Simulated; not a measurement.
# SrSnO3 (001), SrO faces on SrIrO3(001): work function and capacitance, part 2 of 5

Wanted: Δφ, ε and EOT of SrSnO3 (001), SrO faces on SrIrO3(001).

Plane-wave DFT, PBE-D3(BJ), built-in PAW.

So far, work function, upper face (eV): step 2 (the bare metal) 5.96.

## Step 3: Film on the metal, relaxed, 22 atoms, units 1

System of this step: 1 unit of SrSnO3 (001), SrO faces on SrIrO3(001). The cell holds 22 atoms: 5 Sr, 13 O, 3 Ir and 1 Sn. Its edges and angles: a = 4.030 Å, b = 4.030 Å, c = 33.763 Å, α = 90.0°, β = 90.0°, γ = 90.0°. Regions: metal, 15 atoms (3 Sr, 9 O and 3 Ir); film, 7 atoms (2 Sr, 4 O and 1 Sn). Vacuum lies along c.

The structure is relaxed first, because levels and dipoles at a surface follow the positions of the outer atoms.

Contents of input.yaml:

```yaml
crystal:
  lattice:
    - [4.03, 0.0, 0.0]
    - [0.0, 4.03, 0.0]
    - [0.0, 0.0, 33.7628623666]
  atoms:
    - { symbol: Sr, position: [0.0, 0.0, 0.2665650768] }
    - { symbol: O, position: [0.5, 0.5, 0.2665650768] }
    - { symbol: Ir, position: [0.5, 0.5, 0.3241304708] }
    - { symbol: O, position: [0.0, 0.5, 0.3241304708] }
    - { symbol: O, position: [0.5, 0.0, 0.3241304708] }
    - { symbol: Sr, position: [0.0, 0.0, 0.3816958647] }
    - { symbol: O, position: [0.5, 0.5, 0.3816958647] }
    - { symbol: Ir, position: [0.5, 0.5, 0.4392612587] }
    - { symbol: O, position: [0.0, 0.5, 0.4392612587] }
    - { symbol: O, position: [0.5, 0.0, 0.4392612587] }
    - { symbol: Sr, position: [0.0, 0.0, 0.4968266526] }
    - { symbol: O, position: [0.5, 0.5, 0.4968266526] }
    - { symbol: Ir, position: [0.5, 0.5, 0.5543920466] }
    - { symbol: O, position: [0.0, 0.5, 0.5543920466] }
    - { symbol: O, position: [0.5, 0.0, 0.5543920466] }
    - { symbol: Sr, position: [0.0, 0.0, 0.6140730055] }
    - { symbol: O, position: [0.5, 0.5, 0.6140730055] }
    - { symbol: Sn, position: [0.5, 0.5, 0.6737539643] }
    - { symbol: O, position: [0.0, 0.5, 0.6737539643] }
    - { symbol: O, position: [0.5, 0.0, 0.6737539643] }
    - { symbol: Sr, position: [0.0, 0.0, 0.7334349232] }
    - { symbol: O, position: [0.5, 0.5, 0.7334349232] }
kpoints:
  mp_grid: { grid: [8, 8, 1] }
hamiltonian:
  xc: pbe
  dispersion: d3bj
scf:
  occupations: { method: fermi_dirac, width: 0.1 }
  convergence: { dr2_threshold: 1.0e-09 }
efield:
  axis: 3
  dipole_correction: true
  ramp_position: 0.97
  ramp_width: 0.06
relax:
  f_tol: 0.01
  max_steps: 90
  constraints: [{ sites: [0, 1, 2, 3, 4] }]
output:
  write_potential: true
  write_density: true
  volumetric_format: npy
```

Command:

```bash
dft run input.yaml --threads 4 --pin off --max-ram 12288MiB --backend cpu --events-out ev --progress --plain --runs-dir out
```

Numbers of over 12 decimals in the logs are rounded to 6 here.

Output:

```text
[...]
Crystal: 22 atoms, lattice volume = 548.339 Å³
Basis set: ecut = 420 eV, 10737 PW (Γ), exchange–correlation on 54×54×480 points (8 copies of the dense FFT grid, shifted against one another)
Bands: 119, of which v1, the nominal top of the filled ones, is band 97 counted from 1 (96 counted from 0)
Symmetry: 8 space group operations
[...]
k-points: 15 of 64
[...]
SCF iter   1: F=—  HF=-66937.582111 eV  |F-HF|=—  |Δ(HF+E_count)|=         —  Δρ=6.38e-3  dr2=1.84e0  ethr=1.77e-3  p=0.035 e·Å  D=1.16e-2 V/Å  ΔV_dip=-0.39 eV  dr2_dipole=5.88e-1  V_vac-E_F(+/−)=1.43/1.82 eV  ⟨swp⟩=8.4  Hψ=8863  notcnv=0  defer=85
[...]
SCF iter  17: F=-66937.555336 eV  HF=-66937.555336 eV  |F-HF|=1.96e-9  |Δ(HF+E_count)|=   6.02e-9  Δρ=2.29e-7  dr2=4.21e-10  ethr=1.00e-12  p=0.007 e·Å  D=2.24e-3 V/Å  ΔV_dip=-0.08 eV  dr2_dipole=4.43e-11  V_vac-E_F(+/−)=1.47/1.55 eV  ⟨swp⟩=8.3  Hψ=10857  notcnv=0
SCF 1 converged in 17 iterations: F = -66937.555336 eV  dr2 = 4.21e-10
[...]
relax step   1: F+E_penalty+E_count = -66937.55533602 eV  Δ(F+E_penalty+E_count) = +0.000e0 eV  max|allowed force component| = 1.755e0 eV/Å  Δτ_max = 0.0000 Å  (17 SCF iters, accepted)
[...]
SCF iter  15: F=-66937.835342 eV  HF=-66937.835342 eV  |F-HF|=2.91e-11  |Δ(HF+E_count)|=  3.35e-10  Δρ=1.97e-7  dr2=2.72e-10  ethr=1.00e-12  p=-0.129 e·Å  D=-4.26e-2 V/Å  ΔV_dip=1.44 eV  dr2_dipole=7.88e-12  V_vac-E_F(+/−)=2.99/1.55 eV  ⟨swp⟩=9.0  Hψ=10635  notcnv=0
SCF 2 converged in 15 iterations: F = -66937.835342 eV  dr2 = 2.72e-10
[...]
relax step   2: F+E_penalty+E_count = -66937.83534220 eV  Δ(F+E_penalty+E_count) = -2.800e-1 eV  max|allowed force component| = 6.656e-1 eV/Å  Δτ_max = 0.1959 Å  (15 SCF iters, accepted)
SCF iter   1: F=—  HF=-66937.871573 eV  |F-HF|=—  |Δ(HF+E_count)|=         —  Δρ=5.55e-3  dr2=1.48e-1  ethr=6.19e-4  p=-0.129 e·Å  D=-4.26e-2 V/Å  ΔV_dip=1.44 eV  dr2_dipole=3.22e-2  V_vac-E_F(+/−)=3.00/1.56 eV  ⟨swp⟩=5.5  Hψ=3932  notcnv=0  defer=154
[...]
SCF iter  16: F=-66937.864600 eV  HF=-66937.864600 eV  |F-HF|=3.78e-10  |Δ(HF+E_count)|=  4.66e-10  Δρ=2.79e-7  dr2=6.81e-10  ethr=1.00e-12  p=-0.125 e·Å  D=-4.11e-2 V/Å  ΔV_dip=1.39 eV  dr2_dipole=1.04e-11  V_vac-E_F(+/−)=2.94/1.55 eV  ⟨swp⟩=9.0  Hψ=10526  notcnv=0
SCF 3 converged in 16 iterations: F = -66937.864600 eV  dr2 = 6.81e-10
relax step   3: F+E_penalty+E_count = -66937.86459984 eV  Δ(F+E_penalty+E_count) = -2.926e-2 eV  max|allowed force component| = 4.492e-1 eV/Å  Δτ_max = 0.0403 Å  (16 SCF iters, accepted)
[...]
relax step   4: F+E_penalty+E_count = -66937.87884351 eV  Δ(F+E_penalty+E_count) = -1.424e-2 eV  max|allowed force component| = 2.041e-1 eV/Å  Δτ_max = 0.0619 Å  (16 SCF iters, accepted)
[...]
relax step   5: F+E_penalty+E_count = -66937.88042675 eV  Δ(F+E_penalty+E_count) = -1.583e-3 eV  max|allowed force component| = 1.403e-1 eV/Å  Δτ_max = 0.0305 Å  (15 SCF iters, accepted)
[...]
relax step   6: F+E_penalty+E_count = -66937.88180123 eV  Δ(F+E_penalty+E_count) = -1.374e-3 eV  max|allowed force component| = 4.758e-2 eV/Å  Δτ_max = 0.0066 Å  (13 SCF iters, accepted)
[...]
relax step   7: F+E_penalty+E_count = -66937.88354519 eV  Δ(F+E_penalty+E_count) = -1.744e-3 eV  max|allowed force component| = 4.758e-2 eV/Å  Δτ_max = 0.0195 Å  (15 SCF iters, accepted)
[...]
relax step   8: F+E_penalty+E_count = -66937.88395992 eV  Δ(F+E_penalty+E_count) = -4.147e-4 eV  max|allowed force component| = 1.770e-2 eV/Å  Δτ_max = 0.0151 Å  (14 SCF iters, accepted)
[...]
relax step   9: F+E_penalty+E_count = -66937.88394935 eV  Δ(F+E_penalty+E_count) = +1.058e-5 eV  max|allowed force component| = 2.701e-2 eV/Å  Δτ_max = 0.0031 Å  (12 SCF iters, rejected (line search))
SCF iter   1: F=—  HF=-66937.882371 eV  |F-HF|=—  |Δ(HF+E_count)|=         —  Δρ=2.07e-4  dr2=3.51e-4  ethr=2.41e-6  p=-0.119 e·Å  D=-3.93e-2 V/Å  ΔV_dip=1.33 eV  dr2_dipole=4.29e-6  V_vac-E_F(+/−)=2.89/1.56 eV  ⟨swp⟩=2.0  Hψ=2759  notcnv=0  defer=156
[...]
SCF iter  11: F=-66937.883981 eV  HF=-66937.883981 eV  |F-HF|=1.14e-9  |Δ(HF+E_count)|=  7.57e-10  Δρ=3.85e-7  dr2=9.96e-10  ethr=1.00e-12  p=-0.119 e·Å  D=-3.92e-2 V/Å  ΔV_dip=1.32 eV  dr2_dipole=2.76e-11  V_vac-E_F(+/−)=2.89/1.56 eV  ⟨swp⟩=7.0  Hψ=11903  notcnv=0
SCF 10 converged in 11 iterations: F = -66937.883981 eV  dr2 = 9.96e-10
relax step  10: F+E_penalty+E_count = -66937.88398085 eV  Δ(F+E_penalty+E_count) = -2.093e-5 eV  max|allowed force component| = 3.328e-3 eV/Å  Δτ_max = 0.0015 Å  (11 SCF iters, accepted)
NSCF: frozen V_eff on 15 k-points
[...]
SCF converged after 11 iterations
Free energy (F): -66937.883981 eV
[...]
Internal energy: -66937.465279 eV  (E = F + TS)
E sigma→0 (E₀):  -66937.674630 eV
Entropy (-TS):   -0.418702 eV (-19.032 meV/atom)
Fermi energy:    5.435155 eV
Dipole field:    D = -0.039197 V/Å  (p = -0.118778 e·Å, saw-weighted, corrected)
Work function:   Φ+ = 2.8853 eV   Φ− = 1.5616 eV
[...]
--- Forces (eV/Å), atoms counted from 1 ---
  atom   1  Sr     0.00000000     0.00000000     1.73088878
  atom   2  O      0.00000000     0.00000000    -1.70716033
  atom   3  Ir     0.00000000     0.00000000     0.44276323
  atom   4  O      0.00000000     0.00000000    -0.23371521
  atom   5  O     -0.00000000     0.00000000    -0.23371521
  atom   6  Sr    -0.00000000     0.00000000    -0.00243278
  atom   7  O     -0.00000000     0.00000000     0.00062199
  atom   8  Ir    -0.00000000     0.00000000    -0.00332819
  atom   9  O     -0.00000000     0.00000000     0.00102184
  atom  10  O     -0.00000000     0.00000000     0.00102184
  atom  11  Sr     0.00000000     0.00000000    -0.00106875
  atom  12  O     -0.00000000     0.00000000     0.00272795
  atom  13  Ir     0.00000000     0.00000000     0.00050848
  atom  14  O      0.00000000     0.00000000     0.00121623
  atom  15  O     -0.00000000     0.00000000     0.00121623
  atom  16  Sr     0.00000000     0.00000000    -0.00078583
  atom  17  O     -0.00000000     0.00000000     0.00052234
  atom  18  Sn    -0.00000000     0.00000000     0.00111578
  atom  19  O      0.00000000     0.00000000    -0.00001056
  atom  20  O     -0.00000000     0.00000000    -0.00001056
  atom  21  Sr    -0.00000000     0.00000000     0.00167402
  atom  22  O      0.00000000     0.00000000    -0.00304916
  max |Σ_I F_I| component: 2.21e-5 eV/Å
--- Band table (eV; the first three rows and the last of 15) ---
  k-point 0: bands = [... 93 lower, 3.6982, 4.5746, 4.5746, 5.0020, 5.0641, 5.0665, 5.2691, 5.2691, ... 18 higher]
  k-point 1: bands = [... 93 lower, 3.7455, 4.5502, 4.5606, 5.2208, 5.2579, 5.4131, 5.5597, 5.5670, ... 18 higher]
  k-point 2: bands = [... 93 lower, 4.2963, 4.5376, 4.7216, 5.2344, 5.2692, 5.5829, 5.8986, 5.9784, ... 18 higher]
  k-point 14: bands = [... 93 lower, 5.6582, 5.7721, 5.8713, 5.9102, 5.9102, 7.5998, 8.6059, 8.6059, ... 18 higher]
--- Relaxed structure (10 steps of the walk, 9 accepted, 0 SCFs on fresh bases) ---
  F+E_penalty+E_count = -66937.88398085 eV   max|allowed force component| = 3.328e-3 eV/Å
  atoms:
    - { symbol: Sr, position: [0.0, 0.0, 0.2665650768] }
    - { symbol: O, position: [0.5, 0.5, 0.2665650768] }
    - { symbol: Ir, position: [0.5, 0.5, 0.3241304708] }
    - { symbol: O, position: [0.0, 0.5, 0.3241304708] }
    - { symbol: O, position: [0.5, 0.0, 0.3241304708] }
    - { symbol: Sr, position: [0, 0.0, 0.383421] }
    - { symbol: O, position: [0.5, 0.5, 0.383636] }
    - { symbol: Ir, position: [0.5, 0.5, 0.441203] }
    - { symbol: O, position: [0, 0.5, 0.442599] }
    - { symbol: O, position: [0.5, 0.0, 0.442599] }
    - { symbol: Sr, position: [0, 0.0, 0.498825] }
    - { symbol: O, position: [0.5, 0.5, 0.499321] }
    - { symbol: Ir, position: [0.5, 0.5, 0.557820] }
    - { symbol: O, position: [0, 0.5, 0.559650] }
    - { symbol: O, position: [0.5, 0.0, 0.559650] }
    - { symbol: Sr, position: [0, 0.0, 0.614042] }
    - { symbol: O, position: [0.5, 0.5, 0.616696] }
    - { symbol: Sn, position: [0.5, 0.5, 0.678630] }
    - { symbol: O, position: [0, 0.5, 0.676719] }
    - { symbol: O, position: [0.5, 0.0, 0.676719] }
    - { symbol: Sr, position: [0, 0.0, 0.730936] }
    - { symbol: O, position: [0.5, 0.5, 0.739469] }
```

Elapsed: 7 min, on 4 threads of Arm Neoverse V1, shared host; peak memory 1.9 GiB.

The steps of the relaxation:

| step | energy less that of the first step (eV) | largest force component (eV/Å) |
| --- | --- | --- |
| 1 | 0.0000 | 1.7547 |
| 2 | -0.2800 | 0.6656 |
| 3 | -0.3093 | 0.4492 |
| 4 | -0.3235 | 0.2041 |
| 5 | -0.3251 | 0.1403 |
| 6 | -0.3265 | 0.0476 |
| 7 | -0.3282 | 0.0476 |
| 8 | -0.3286 | 0.0177 |
| 9 | -0.3286 | 0.0270 |
| 10 | -0.3286 | 0.0033 |

Relaxation step 9 was tried and not accepted.

The run keeps the 8 symmetry operations that it works with, so distortions that break them were not tested.

The atoms that moved most (Å):

| atom | dx | dy | dz | length |
| --- | --- | --- | --- | --- |
| O22 | 0.000 | 0.000 | 0.204 | 0.204 |
| O14 | 0.000 | 0.000 | 0.178 | 0.178 |
| O15 | 0.000 | 0.000 | 0.178 | 0.178 |
| Sn18 | 0.000 | 0.000 | 0.165 | 0.165 |
| Ir13 | 0.000 | 0.000 | 0.116 | 0.116 |
| O9 | 0.000 | 0.000 | 0.113 | 0.113 |
| O10 | 0.000 | 0.000 | 0.113 | 0.113 |
| O20 | 0.000 | 0.000 | 0.100 | 0.100 |

This step gave:

```
energy at zero smearing        : -66937.6746 eV
work function, upper face      : 2.885 eV
work function, lower face      : 1.562 eV
dipole along the normal        : -0.1188 e·Å
step between the vacuum levels : 1.324 eV
```

Running mean over 3.887 and then 4.03 Å of the planar mean; the ramp of the sawtooth is left out. The electron's electrostatic potential energy less the Fermi level by z:

| z (Å) | electron's electrostatic potential energy less the Fermi level (eV) |
| --- | --- |
| 4 | 1.51 |
| 5 | 1.25 |
| 6 | 0.180 |
| 7 | -1.33 |
| 8 | -3.61 |
| 9 | -5.80 |
| 10 | -7.18 |
| 11 | -8.08 |
| 12 | -8.21 |
| 13 | -8.22 |
| 14 | -8.24 |
| 15 | -8.24 |
| 16 | -8.25 |
| 17 | -8.22 |
| 18 | -8.17 |
| 19 | -7.98 |
| 20 | -7.49 |
| 21 | -6.98 |
| 22 | -6.52 |
| 23 | -5.98 |
| 24 | -5.20 |
| 25 | -3.80 |
| 26 | -1.63 |
| 27 | 0.405 |
| 28 | 1.89 |
| 29 | 2.76 |
| 30 | 2.87 |

The relaxation took 10 steps and lowered the energy by 0.33 eV; the largest force on the free atoms ends at 0.0033 eV/Å.

The work function is now 2.89 eV, -3.07 eV from the bare metal.

## Step 4: Atoms held, 22 atoms, units 1, field 0.1 V/Å

A sawtooth potential applies the field, turning back in the middle of the vacuum. With the dipole correction the typed value is the field outside the slab. The induced dipole is small, so the SCF threshold is tight.

Contents of input.yaml:

```yaml
crystal:
  lattice:
    - [4.03, 0.0, 0.0]
    - [0.0, 4.03, 0.0]
    - [0.0, 0.0, 33.7628623666]
  atoms:
    - { symbol: Sr, position: [0.0, 0.0, 0.2665650768] }
    - { symbol: O, position: [0.5, 0.5, 0.2665650768] }
    - { symbol: Ir, position: [0.5, 0.5, 0.3241304708] }
    - { symbol: O, position: [0.0, 0.5, 0.3241304708] }
    - { symbol: O, position: [0.5, 0.0, 0.3241304708] }
    - { symbol: Sr, position: [0.0, 0.0, 0.3834206541] }
    - { symbol: O, position: [0.5, 0.5, 0.38363602] }
    - { symbol: Ir, position: [0.5, 0.5, 0.4412033591] }
    - { symbol: O, position: [0.0, 0.5, 0.442599474] }
    - { symbol: O, position: [0.5, 0.0, 0.442599474] }
    - { symbol: Sr, position: [0.0, 0.0, 0.4988251699] }
    - { symbol: O, position: [0.5, 0.5, 0.4993205132] }
    - { symbol: Ir, position: [0.5, 0.5, 0.5578197779] }
    - { symbol: O, position: [0.0, 0.5, 0.5596501486] }
    - { symbol: O, position: [0.5, 0.0, 0.5596501486] }
    - { symbol: Sr, position: [0.0, 0.0, 0.6140417141] }
    - { symbol: O, position: [0.5, 0.5, 0.6166961817] }
    - { symbol: Sn, position: [0.5, 0.5, 0.6786299653] }
    - { symbol: O, position: [0.0, 0.5, 0.6767192917] }
    - { symbol: O, position: [0.5, 0.0, 0.6767192917] }
    - { symbol: Sr, position: [0.0, 0.0, 0.7309360444] }
    - { symbol: O, position: [0.5, 0.5, 0.7394694401] }
kpoints:
  mp_grid: { grid: [8, 8, 1] }
hamiltonian:
  xc: pbe
  dispersion: d3bj
scf:
  occupations: { method: fermi_dirac, width: 0.1 }
  convergence: { dr2_threshold: 1.0e-10 }
efield:
  axis: 3
  dipole_correction: true
  ramp_position: 0.97
  ramp_width: 0.06
  amplitude: 0.1
output:
  write_potential: true
  write_density: true
  volumetric_format: npy
```

Output:

```text
[...]
Crystal: 22 atoms, lattice volume = 548.339 Å³
Basis set: ecut = 420 eV, 10737 PW (Γ)
Bands: 119, of which v1, the nominal top of the filled ones, is band 97 counted from 1 (96 counted from 0)
Symmetry: 8 space group operations
[...]
k-points: 15 of 64
[...]
SCF iter   1: F=—  HF=-66958.225568 eV  |F-HF|=—  |Δ(HF+E_count)|=         —  Δρ=1.17e-1  dr2=7.90e1  ethr=3.10e-3  p=0.173 e·Å  D=5.70e-2 V/Å  ΔV_dip=-1.92 eV  dr2_dipole=1.17e0  V_vac-E_F(+/−)=7.83/6.65 eV  ⟨swp⟩=9.5  Hψ=9209  notcnv=0  defer=94
[...]
SCF iter  28: F=-66937.880342 eV  HF=-66937.880342 eV  |F-HF|=1.89e-10  |Δ(HF+E_count)|=  1.02e-10  Δρ=5.27e-8  dr2=2.67e-11  ethr=1.00e-12  p=0.064 e·Å  D=2.12e-2 V/Å  ΔV_dip=-0.72 eV  dr2_dipole=2.17e-12  V_vac-E_F(+/−)=3.60/1.22 eV  ⟨swp⟩=21.7  Hψ=9751  notcnv=0
WARN: efield: at this solve's end the planar-averaged density reaches 2.74e-5 e/Å³ inside the ramp window [0.9404, 0.0596] (bound 1e-5 e/Å³); the window's nearer edge stands 6.78 Å from this solve's nearest atom along the axis. Its free energy, forces, stress, dipole, levels and responses can be off, and this figure does not tell by how much. A short vacuum, a low `basis.ecutwfc` or `basis.ecutrho_ratio` and negative occupations (`scf.occupations.method`) can put density there. See the manual's quickstart, § The vacuum guard
SCF 1 converged in 28 iterations: F = -66937.880342 eV  dr2 = 2.67e-11
[...]
SCF converged after 28 iterations
Free energy (F): -66937.880342 eV
[...]
Internal energy: -66937.458427 eV  (E = F + TS)
E sigma→0 (E₀):  -66937.669385 eV
Entropy (-TS):   -0.421915 eV (-19.178 meV/atom)
Fermi energy:    5.330706 eV
Dipole field:    D = 0.021179 V/Å  (p = 0.064179 e·Å, saw-weighted, corrected)
Work function:   not extracted (applied field tilts the vacuum); planar V_es + V_field profile in the machine report
[...]
Vacuum region:   at the solve's end the planar-averaged density reaches 2.74e-5 e/Å³ inside the ramp window [0.9404, 0.0596] (bound 1e-5 e/Å³)
[...]
--- Band table (eV; the first three rows and the last of 15) ---
  k-point 0: bands = [... 93 lower, 3.6886, 4.4759, 4.4759, 4.8967, 4.9573, 4.9607, 5.1660, 5.1660, ... 18 higher]
  k-point 1: bands = [... 93 lower, 3.6639, 4.4518, 4.4617, 5.1175, 5.1548, 5.3042, 5.4533, 5.4593, ... 18 higher]
  k-point 2: bands = [... 93 lower, 4.1951, 4.4382, 4.6224, 5.1312, 5.1664, 5.4778, 5.7890, 5.8716, ... 18 higher]
  k-point 14: bands = [... 93 lower, 5.5538, 5.6679, 5.7670, 5.8066, 5.8066, 7.5005, 8.5114, 8.5114, ... 18 higher]
```

Wall time 1.8 min (4 threads); peak memory 2.1 GiB; 7.1 min of CPU time.

This step gave:

| Property | Result |
| --- | --- |
| energy at zero smearing | -66937.6694 eV |
| dipole along the normal | 0.06418 e·Å |

The dipole is 0.0642 e·Å.

## Step 5: Single point, 22 atoms, units 1, field -0.1 V/Å

Edit input.yaml of step 4 so:

```diff
@@ -41,3 +41,3 @@
   ramp_width: 0.06
-  amplitude: 0.1
+  amplitude: -0.1
 output:
```

Output:

```text
[...]
Crystal: 22 atoms, lattice volume = 548.339 Å³
Basis set: ecut = 420 eV, 10737 PW (Γ)
Bands: 119, of which v1, the nominal top of the filled ones, is band 97 counted from 1 (96 counted from 0)
Symmetry: 8 space group operations
[...]
k-points: 15 of 64
[...]
SCF iter   1: F=—  HF=-66958.232596 eV  |F-HF|=—  |Δ(HF+E_count)|=         —  Δρ=1.17e-1  dr2=7.88e1  ethr=3.10e-3  p=-0.173 e·Å  D=-5.70e-2 V/Å  ΔV_dip=1.92 eV  dr2_dipole=9.11e-1  V_vac-E_F(+/−)=6.65/7.84 eV  ⟨swp⟩=9.5  Hψ=9272  notcnv=0  defer=117
[...]
SCF iter  25: F=-66937.903376 eV  HF=-66937.903376 eV  |F-HF|=7.28e-11  |Δ(HF+E_count)|=  1.02e-10  Δρ=8.88e-8  dr2=6.84e-11  ethr=1.00e-12  p=-0.289 e·Å  D=-9.54e-2 V/Å  ΔV_dip=3.22 eV  dr2_dipole=7.80e-13  V_vac-E_F(+/−)=2.10/1.99 eV  ⟨swp⟩=22.0  Hψ=8892  notcnv=0
SCF 1 converged in 25 iterations: F = -66937.903376 eV  dr2 = 6.84e-11
[...]
SCF converged after 25 iterations
Free energy (F): -66937.903376 eV
[...]
Internal energy: -66937.487082 eV  (E = F + TS)
E sigma→0 (E₀):  -66937.695229 eV
Entropy (-TS):   -0.416294 eV (-18.922 meV/atom)
Fermi energy:    5.512276 eV
Dipole field:    D = -0.095428 V/Å  (p = -0.289176 e·Å, saw-weighted, corrected)
Work function:   not extracted (applied field tilts the vacuum); planar V_es + V_field profile in the machine report
[...]
--- Band table (eV; the first three rows and the last of 15) ---
  k-point 0: bands = [... 93 lower, 3.7344, 4.6478, 4.6478, 5.0787, 5.1425, 5.1433, 5.3453, 5.3453, ... 18 higher]
  k-point 1: bands = [... 93 lower, 3.8116, 4.6229, 4.6338, 5.2973, 5.3341, 5.4933, 5.6370, 5.6456, ... 18 higher]
  k-point 2: bands = [... 93 lower, 4.3710, 4.6112, 4.7949, 5.3107, 5.3453, 5.6610, 5.9791, 6.0563, ... 18 higher]
  k-point 14: bands = [... 93 lower, 5.7353, 5.8491, 5.9484, 5.9868, 5.9868, 7.6734, 8.6951, 8.6951, ... 18 higher]
```

The job ended after 100 s (4 threads; peak memory 2.1 GiB; 6.5 min of CPU time).

This step gave:

```
energy at zero smearing : -66937.6952 eV
dipole along the normal : -0.2892 e·Å
```

The dipole is -0.289 e·Å.

[end of part 2 of 5]

[Logs are printed without paths, hosts, clocks, repeated set-up lines and the standing remarks that a program may print on its own settings, such as how far it seeks lower states.]

[Hosts, paths, dates, database ids (printed as entryN), source tags and the programs' standing remarks are cut or masked in the printed files.]

[Maps of the electrostatic potential energy from the program leave out the sawtooth potential of an applied field or a dipole correction, so their vacuum need not be flat; planar profiles and work functions include it.]
